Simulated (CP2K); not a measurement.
# NEXAFS of acetic acid monohydrate from linear-response TDDFT

Wanted: line positions and strengths at the O K and C K edges of acetic acid monohydrate.

Method: linear-response TDDFT with core-valence separation, all-electron GAPW, in CP2K 2026.2.

## 1. Set-up

Bond lengths: C1–C2 1.494 Å, C2–O3 1.348 Å, C2–O4 1.222 Å, C1–H6 1.093 Å, C1–H7 1.093 Å, C1–H8 1.094 Å, O3–H9 0.996 Å, O5–H10 0.983 Å, O5–H11 0.973 Å. Angles: C1–C2–O3 111.9°, C1–C2–O4 126.0°, O3–C2–O4 122.1°, C2–C1–H6 109.8°, C2–C1–H7 109.8°, C2–C1–H8 109.3°, H6–C1–H7 110.6°, H6–C1–H8 108.6°, H7–C1–H8 108.6°, C2–O3–H9 106.1°, H10–O5–H11 102.1°.

## 2. Relaxing the start structure

The start structure is a rough guess, built from the bonding pattern.

run.inp reads:

```
&GLOBAL
  PROJECT mol
  RUN_TYPE GEO_OPT
  PRINT_LEVEL LOW
  PREFERRED_DIAG_LIBRARY SCALAPACK
&END GLOBAL
&MOTION
  &GEO_OPT
    OPTIMIZER BFGS
    MAX_ITER 160
    MAX_FORCE 1.0E-3
    RMS_FORCE 6.0E-4
    MAX_DR 2.0E-2
    RMS_DR 1.0E-2
  &END GEO_OPT
&END MOTION
&FORCE_EVAL
  &DFT
    BASIS_SET_FILE_NAME BASIS_MOLOPT_UZH
    POTENTIAL_FILE_NAME POTENTIAL_UZH
    CHARGE 0
    &MGRID
      CUTOFF 320
      REL_CUTOFF 40
    &END MGRID
    &SCF
      EPS_SCF 1.0E-6
      MAX_SCF 60
    &END SCF
    &XC
      &XC_FUNCTIONAL PBE
      &END XC_FUNCTIONAL
    &END XC
  &END DFT
  &SUBSYS
    &CELL
      ABC 13 13 13
      PERIODIC XYZ
    &END CELL
    &TOPOLOGY
      &CENTER_COORDINATES
      &END CENTER_COORDINATES
    &END TOPOLOGY
    &COORD
      C    -1.846600   -0.631600    0.417000
      C    -0.502000   -0.147100   -0.017600
      O     0.365400   -0.080500    1.011600
      O    -0.183600    0.162100   -1.156000
      O     2.405900    0.800000   -0.421000
      H    -2.268300    0.056700    1.153500
      H    -1.760700   -1.637500    0.835300
      H    -2.514600   -0.669300   -0.448200
      H     1.223900    0.248600    0.629200
      H     1.831900    0.777700   -1.218300
      H     3.248800    1.121000   -0.785500
    &END COORD
    &KIND C
      BASIS_SET TZV2P-MOLOPT-PBE-GTH-q4
      POTENTIAL GTH-PBE-q4
    &END KIND
    &KIND O
      BASIS_SET TZV2P-MOLOPT-PBE-GTH-q6
      POTENTIAL GTH-PBE-q6
    &END KIND
    &KIND H
      BASIS_SET TZV2P-MOLOPT-PBE-GTH-q1
      POTENTIAL GTH-PBE-q1
    &END KIND
  &END SUBSYS
&END FORCE_EVAL
```

On the command line:

```bash
$ OMP_NUM_THREADS=2 cp2k.psmp -i run.inp -o run.out
```

Numbers of over 12 decimals in the logs are rounded to 6 here.

Log:

```text
 [... set-up and first SCF ...]
    15 DIIS/Diag.  0.59E-06    1.6     0.00000096       -63.0599474761 -3.93E-12
  *** SCF run converged in    15 steps ***
  Electronic density on regular grids:        -32.0000000118       -0.0000000118
  Core density on regular grids:               31.9999999985       -0.0000000015
  Total charge density on r-space grids:       -0.0000000133
  Total charge density g-space grids:          -0.0000000133
  Overlap energy of the core charge distribution:               1.29592e-06
[...]
Total charge density on r-space grids:        0.0000001539
  Total charge density g-space grids:           0.0000001539
  Overlap energy of the core charge distribution:               1.15686e-06
  Self energy of the core charge distribution:               -159.726255
  Core Hamiltonian energy:                                     46.969771
  Hartree energy:                                              65.840175
  Exchange-correlation energy:                                -16.146832
  Total energy:                                               -63.063140
 ENERGY| Total FORCE_EVAL ( QS ) energy [hartree]            -63.063140
```

Run time: 5.5 min. Hardware: 2 threads of Arm Neoverse V1, shared host; peak memory 1.2 GiB; 9.4 min of CPU time.

The optimisation converged. Bond lengths (Å): C1–C2 1.506, C2–O3 1.350, C2–O4 1.230, C–H 1.093 to 1.098, O–H 0.969 to 0.996.

## 3. O K edge, PBEh(45%), aug-cc-pVDZ

These atoms are excited: O3 (bonded to C and H, gives 1 H bond), O4 (bonded to C, takes 1 H bond) and O5 (bonded to 2 H, gives 1 H bond, takes 1).

run.inp reads:

```
&GLOBAL
  PROJECT mol
  RUN_TYPE ENERGY
  PRINT_LEVEL LOW
  PREFERRED_DIAG_LIBRARY SCALAPACK
&END GLOBAL
&FORCE_EVAL
  &DFT
    BASIS_SET_FILE_NAME EMSL_BASIS_SETS
    POTENTIAL_FILE_NAME POTENTIAL
    AUTO_BASIS RI_XAS MEDIUM
    CHARGE 0
    &MGRID
      CUTOFF 300
      REL_CUTOFF 50
      NGRIDS 5
    &END MGRID
    &QS
      METHOD GAPW
    &END QS
    &POISSON
      PERIODIC NONE
      PSOLVER WAVELET
    &END POISSON
    &SCF
      SCF_GUESS ATOMIC
      EPS_SCF 1.0E-07
      MAX_SCF 60
    &END SCF
    &XC
      &XC_FUNCTIONAL
        &HYB_GGA_XC_PBEH
          _BETA 0.45
        &END HYB_GGA_XC_PBEH
      &END XC_FUNCTIONAL
      &HF
        FRACTION 0.45
        &MEMORY
          MAX_MEMORY 4800
        &END MEMORY
      &END HF
    &END XC
    &XAS_TDP
      &DONOR_STATES
        DEFINE_EXCITED BY_INDEX
        ATOM_LIST 3 4 5
        STATE_TYPES 1s 1s 1s
        N_SEARCH 5
        LOCALIZE
      &END DONOR_STATES
      TAMM_DANCOFF T
      N_EXCITED 24
      GRID O 150 200
      &KERNEL
        RI_REGION 3
        &XC_FUNCTIONAL
          &HYB_GGA_XC_PBEH
            _BETA 0.45
          &END HYB_GGA_XC_PBEH
        &END XC_FUNCTIONAL
        &EXACT_EXCHANGE
          FRACTION 0.45
        &END EXACT_EXCHANGE
      &END KERNEL
    &END XAS_TDP
    &LOCALIZE
    &END LOCALIZE
  &END DFT
  &SUBSYS
    &CELL
      ABC 14 14 14
      PERIODIC NONE
    &END CELL
    &TOPOLOGY
      &CENTER_COORDINATES
      &END CENTER_COORDINATES
    &END TOPOLOGY
    &COORD
      C    -1.845880   -0.632398    0.407187
      C    -0.480550   -0.138246    0.007698
      O     0.376863   -0.087429    1.048822
      O    -0.167164    0.185908   -1.136279
      O     2.444702    0.813344   -0.494790
      H    -2.271884    0.029808    1.172361
      H    -1.765027   -1.632174    0.853625
      H    -2.499954   -0.663721   -0.467957
      H     1.254369    0.240722    0.712076
      H     1.718367    0.741325   -1.155995
      H     3.236157    1.142861   -0.946749
    &END COORD
    &KIND C
      BASIS_SET aug-cc-pVDZ
      POTENTIAL ALL
    &END KIND
    &KIND O
      BASIS_SET aug-cc-pVDZ
      POTENTIAL ALL
    &END KIND
    &KIND H
      BASIS_SET aug-cc-pVDZ
      POTENTIAL ALL
    &END KIND
  &END SUBSYS
&END FORCE_EVAL
```

Log:

```text
[banner, memory and clock lines left out]
 [... set-up lines ...]
 [... banner ...]
 TOTAL NUMBERS AND MAXIMUM NUMBERS
  Total number of            - Atomic kinds:                                   3
                             - Atoms:                                         11
                             - Shell sets:                                    70
                             - Shells:                                        75
                             - Primitive Cartesian functions:                127
                             - Cartesian basis functions:                    179
                             - Spherical basis functions:                    169
  Maximum angular momentum of the orbital basis functions:                     2
 SCF PARAMETERS         Density guess:                                    ATOMIC
                        max_scf:                                              60
                        max_scf_history:                                       0
                        max_diis:                                              4
                        eps_scf:                                        1.00E-07
                        eps_scf_history:                                0.00E+00
                        eps_diis:                                       1.00E-01
                        eps_eigval:                                     1.00E-05
                        level_shift [a.u.]:                             0.000000
                        Mixing method:                           DIRECT_P_MIXING
                        No outer SCF
 Extrapolation method: initial_guess
 Number of electrons:                                                         42
 Number of occupied orbitals:                                                 21
 Number of molecular orbitals:                                                21
 Number of orbital functions:                                                169
 Number of independent orbital functions:                                    169
 SCF WAVEFUNCTION OPTIMIZATION
  Step     Update method      Time    Convergence         Total energy    Change
     1 P_Mix/Diag. 0.40E+00   12.5     0.40697218      -306.0529093940 -3.06E+02
     2 P_Mix/Diag. 0.40E+00    3.7     0.26591803      -305.5784144224  4.74E-01
     3 P_Mix/Diag. 0.40E+00    3.7     0.17039767      -305.3887683734  1.90E-01
     4 P_Mix/Diag. 0.40E+00    3.7     0.10766601      -305.3128732892  7.59E-02
     5 P_Mix/Diag. 0.40E+00    3.7     0.06912373      -305.2814791381  3.14E-02
     6 DIIS/Diag.  0.46E-02    3.7     0.04919378      -305.2679038613  1.36E-02
     7 DIIS/Diag.  0.11E-02    3.7     0.00008543      -305.2554295824  1.25E-02
     8 DIIS/Diag.  0.11E-02    3.7     0.00165172      -305.2554291639  4.18E-07
     9 DIIS/Diag.  0.40E-03    3.8     0.00034366      -305.2554338424 -4.68E-06
    10 DIIS/Diag.  0.70E-04    3.8     0.00005360      -305.2554342288 -3.86E-07
    11 DIIS/Diag.  0.16E-04    3.8     0.00001026      -305.2554342381 -9.35E-09
    12 DIIS/Diag.  0.14E-04    3.7     0.00000456      -305.2554342386 -4.48E-10
    13 DIIS/Diag.  0.45E-05    3.7     0.00000278      -305.2554342387 -1.15E-10
    14 DIIS/Diag.  0.21E-05    3.9     0.00000115      -305.2554342387 -1.24E-11
    15 DIIS/Diag.  0.15E-05    3.8     0.00000051      -305.2554342387 -5.12E-13
    16 DIIS/Diag.  0.25E-06    3.7     0.00000011      -305.2554342387 -1.82E-12
    17 DIIS/Diag.  0.10E-06    3.6     0.00000005      -305.2554342387 -1.14E-13
  *** SCF run converged in    17 steps ***
  Electronic density on regular grids:        -32.6875877984        9.3124122016
  Core density on regular grids:               42.0000000000       -0.0000000000
  Hard and soft densities (Lebedev):         -186.1775969418     -176.8651838619
  Total Rho_soft + Rho1_hard - Rho1_soft      -42.0000008783
  Total charge density (r-space):              -0.0000008783
  Total Rho_soft + Rho0_soft (g-space):        -0.0000009640
  Overlap energy of the core charge distribution:               3.61523e-06
  Self energy of the core charge distribution:               -285.418698
  Core Hamiltonian energy:                                    -31.149204
  Hartree energy:                                              90.237640
  Exchange-correlation energy:                                 -9.778113
  Hartree-Fock Exchange energy:                               -16.710484
  GAPW| Exc from hard and soft atomic rho1:                   -12.017351
  GAPW| local Eh = 1 center integrals:                        -40.419227
  Total energy:                                              -305.255434
  !===========================================================================!
  !                              XAS TDP                                      !
  !    Starting TDDFPT driven X-rays absorption spectroscopy calculations     !
  !===========================================================================!
  # Create and initialize the XAS_TDP environment
 LOCALIZE| The spread relative to a set of orbitals is computed
 LOCALIZE| Orbitals to be localized: Those with index between          1 and        5
 LOCALIZE| Spread defined by the Berry phase operator
 LOCALIZE| Optimal unitary transformation generated by Jacobi algorithm
  XAS_TDP| Reference calculation: Restricted Closed-Shell Kohn-Sham
  XAS_TDP| Tamm-Dancoff Approximation (TDA): On
  XAS_TDP| Transition Dipole Representation: VELOCITY
  XAS_TDP| EPS_PGF_XAS: 1.0E-05 (= EPS_PGF_ORB)
  XAS_TDP| EPS_FILTER: 1.0E-10
  XAS_TDP| Radial Grid(s) Info: Kind,  na,  nr
                                   O, 150, 200
  XAS_TDP| RI Region's Radius:  3.00 Ang
  XAS_TDP| XC Kernel Functional(s) used for the kernel:
 [... set-up lines ...]
  XAS_TDP| Exact Exchange Kernel: Yes
  EXACT_EXCHANGE| Scale: 0.450
  EXACT_EXCHANGE| Potential : Coulomb
  EXACT_EXCHANGE| EPS_SCREENING: 1.0E-08
  XAS_TDP| Overlap matrix occupation:  1.00
  # Localizing core orbitals for better identification
    Spread Functional     sum_in -w_i ln(|z_in|^2)    sum_in w_i(1-|z_in|^2)
                          sum_in w_i(1-|z_in|^2)/n
    Initial Spread (Berry) :                 0.3573140839        0.3570514030
                                             0.0714102806
    Localization by iterative Jacobi rotation
    Localization  for spin   1 converged in      1 iterations
    Spread Functional     sum_in -w_i ln(|z_in|^2)    sum_in w_i(1-|z_in|^2)
                          sum_in w_i(1-|z_in|^2)/n
    Total Spread (Berry) :                   0.3572846837        0.3570220564
                                             0.0714044113
  # Diagonalize localized MOs wrt the KS matrix in the subspace of each excited
    atom for better donor state identification.
  # Assign the relevant subset of the    5  lowest energy MOs to excited atoms
                    Associated    Associated        Distance to   MO spread (Ang^2)
  Spin  MO index    atom index     atom kind    MO center (Ang)   -w_i ln(|z_ij|^2)
     1         1             3             O          1.120E-04           1.498E-02
     1         2             5             O          9.855E-05           1.498E-02
     1         3             4             O          1.255E-04           1.498E-02
  # Integrating the xc kernel on the atomic grids ...
      Excited atom, natoms in RI_REGION:
                 3                    9
                 4                    8
                 5                    6
  # Computing the RI 3-center Coulomb integrals ...
  # Computing the RI 3-center Exchange integrals for batch    1(/   2) of 2 atoms of kind: O
  # Start of calculations for donor state of type 1s for atom   4 of kind O
    The following localized MO(s) have been associated with the donor state(s)
    based on the overlap with the components of a minimal STO basis:
                                             Spin   MO index     overlap(sum)
                                                1          3          0.99615
    The next best overlap for spin 1 is 0.00000 for MO with index    1
    Mulliken population analysis retricted to the associated MO(s) yields:
                                                  Spin  MO index     charge
                                                     1         3      0.996
    Calculations done:
    First singlet XAS excitation energy (eV):                527.674019
  # Start of calculations for donor state of type 1s for atom   5 of kind O
    The following localized MO(s) have been associated with the donor state(s)
    based on the overlap with the components of a minimal STO basis:
                                             Spin   MO index     overlap(sum)
                                                1          2          0.99767
    The next best overlap for spin 1 is 0.00000 for MO with index    1
    Mulliken population analysis retricted to the associated MO(s) yields:
                                                  Spin  MO index     charge
                                                     1         2      0.998
    Calculations done:
    First singlet XAS excitation energy (eV):                530.093739
  # Computing the RI 3-center Exchange integrals for batch    2(/   2) of 1 atoms of kind: O
  # Start of calculations for donor state of type 1s for atom   3 of kind O
    The following localized MO(s) have been associated with the donor state(s)
    based on the overlap with the components of a minimal STO basis:
                                             Spin   MO index     overlap(sum)
                                                1          1          0.99613
    The next best overlap for spin 1 is 0.00000 for MO with index    1
    Mulliken population analysis retricted to the associated MO(s) yields:
                                                  Spin  MO index     charge
                                                     1         1      0.996
    Calculations done:
    First singlet XAS excitation energy (eV):                530.427351
  !===========================================================================!
  !     End of TDDFPT driven X-rays absorption spectroscopy calculations      !
  !===========================================================================!
 ENERGY| Total FORCE_EVAL ( QS ) energy [hartree]           -305.255434
```

Run time: 87 s. Hardware: 2 threads; peak memory 2 GiB; 2.5 min of CPU time.

169 basis functions. The leading line of an atom is its first one with 35 % of the strongest within 2.5 eV of its lowest line over the strength cut. The first lines with a strength over 0.0015, states within 0.01 eV together:

```csv
atom,energy (eV),states,"strength, one atom"
"O3 (bonded to C and H, gives 1 H bond)",530.43,1,0.0177
,532.14,1,0.0045
,532.96,1,0.0056
,533.54,2,0.0047
,533.95,1,0.0042
,534.59,1,0.0150
,534.91,1,0.0172
"O4 (bonded to C, takes 1 H bond)",527.67,1,0.0376
,531.81,1,0.0021
,532.40,1,0.0021
,533.97,1,0.0038
,534.29,1,0.0019
,534.56,1,0.0038
,534.74,1,0.0018
"O5 (bonded to 2 H, gives 1 H bond, takes 1)",530.09,1,0.0139
,532.06,1,0.0202
,532.31,1,0.0083
,532.94,1,0.0033
,533.13,1,0.0064
,533.61,1,0.0016
,533.75,1,0.0060
```

On this uncorrected scale the thresholds (GW2X ionisation energy less its shift, from the run below) lie at O3 534.1, O4 533.0 and O5 533.3 eV; lines above them are discretised continuum.

Broadened with Gaussians of full width 0.5 eV, alike atoms added (oscillator strength per eV; rows of zeros left out):

```
E (eV)    sum     O3     O4     O5
527.25  0.010  0.000  0.010  0.000
527.50  0.050  0.000  0.050  0.000
527.75  0.066  0.000  0.066  0.000
528.00  0.022  0.000  0.022  0.000
528.25  0.002  0.000  0.002  0.000
529.50  0.001  0.000  0.000  0.001
529.75  0.007  0.000  0.000  0.007
530.00  0.028  0.004  0.000  0.024
530.25  0.043  0.023  0.000  0.020
530.50  0.036  0.031  0.000  0.004
530.75  0.011  0.011  0.000  0.000
531.00  0.002  0.001  0.001  0.000
531.25  0.001  0.000  0.001  0.000
531.50  0.003  0.000  0.002  0.001
531.75  0.020  0.002  0.004  0.014
532.00  0.054  0.007  0.003  0.044
532.25  0.054  0.007  0.004  0.043
532.50  0.025  0.003  0.006  0.016
532.75  0.019  0.007  0.003  0.009
533.00  0.027  0.011  0.001  0.016
533.25  0.023  0.008  0.001  0.014
533.50  0.028  0.010  0.004  0.014
533.75  0.043  0.011  0.007  0.025
534.00  0.044  0.010  0.010  0.024
534.25  0.038  0.013  0.010  0.015
534.50  0.053  0.032  0.012  0.009
534.75  0.071  0.049  0.010  0.013
535.00  0.070  0.043  0.008  0.018
535.25  0.057  0.029  0.008  0.020
535.50  0.040  0.017  0.008  0.015
535.75  0.030  0.010  0.012  0.008
536.00  0.028  0.015  0.009  0.004
536.25  0.025  0.014  0.008  0.002
536.50  0.031  0.014  0.015  0.001
536.75  0.034  0.016  0.018  0.001
537.00  0.024  0.012  0.011  0.000
```

[end of part 1 of 3]

[Banner, clock and machine lines of the logs are left out without a mark of their own.]

[Logs are printed without paths, hosts, clocks, repeated set-up lines and the standing remarks that a program may print on its own settings, such as how far it seeks lower states.]

[Hosts, paths, dates, database ids (printed as entryN), source tags and the programs' standing remarks are cut or masked in the printed files.]
